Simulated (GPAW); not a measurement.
Geometry or basis: what sets the conductance of a Pt chain with one Li atom in line. The cell holds 17 atoms: 16 Pt and 1 Li. Its edges and angles: a = 9.000 Å, b = 9.000 Å, c = 41.116 Å, α = 90.0°, β = 90.0°, γ = 90.0°. Regions: left lead, 8 atoms (8 Pt); channel, 1 atom (1 Li); right lead, 8 atoms (8 Pt). Vacuum lies along a and b. The structure is stacked along c, and the current runs across the ab planes. The calculation used GPAW LCAO, PAW setups; Landauer transmission from Green's functions with principal layers (ASE), zero bias (and 2 further levels or steps) in GPAW 26.7.0, with DZP basis, PBE, grid spacing 0.2 Å, smearing width 0.1 eV, energies (-2, 2, 0.025) eV, broadening 0.0001 eV, 1×1×2 SCF mesh, 10 k-points along the leads, period 12 Å, temperature 300 K, bias (0.1, 0.2, 0.5, 1, 1.5, 2) V in one of its runs. The conductance is 0.233 G₀ and the transmission at the Fermi level, mean of the spins is 0.236. The thermopower is -2.62 μV/K. It took 7 runs, 21 min in all on 1 thread of Arm Neoverse V2, shared host (the runs of this entry). In the dzp basis the junction conducts 0.233 G₀ at 300 K, with T = 0.236 a spin at the Fermi level; no smaller basis tried comes within 10 % of that conductance. Relaxation moved atoms by up to 0.016 Å and took the conductance from 0.229 to 0.233 G₀, as a ratio a smaller change than the step from dzp to the minimal basis. The leads kept an estimated spacing and the cell its length, so the junction may be under some tension or compression. The geometry comes from the orbital basis, which tends to overbind, and kept the symmetry of the start, so a structure of lower symmetry may lie lower. The run had no spin polarisation, so a magnetic state, which chains and small molecules with open shells often have, wasn't tested. Spin-orbit coupling is left out, which matters for the heavy atoms here. The currents use the zero-bias T(E) throughout, which holds only while the bias is small against the distance to the nearest feature.

[Hosts, paths, dates, database ids (printed as entryN), source tags and the programs' standing remarks are cut or masked in the printed files.]
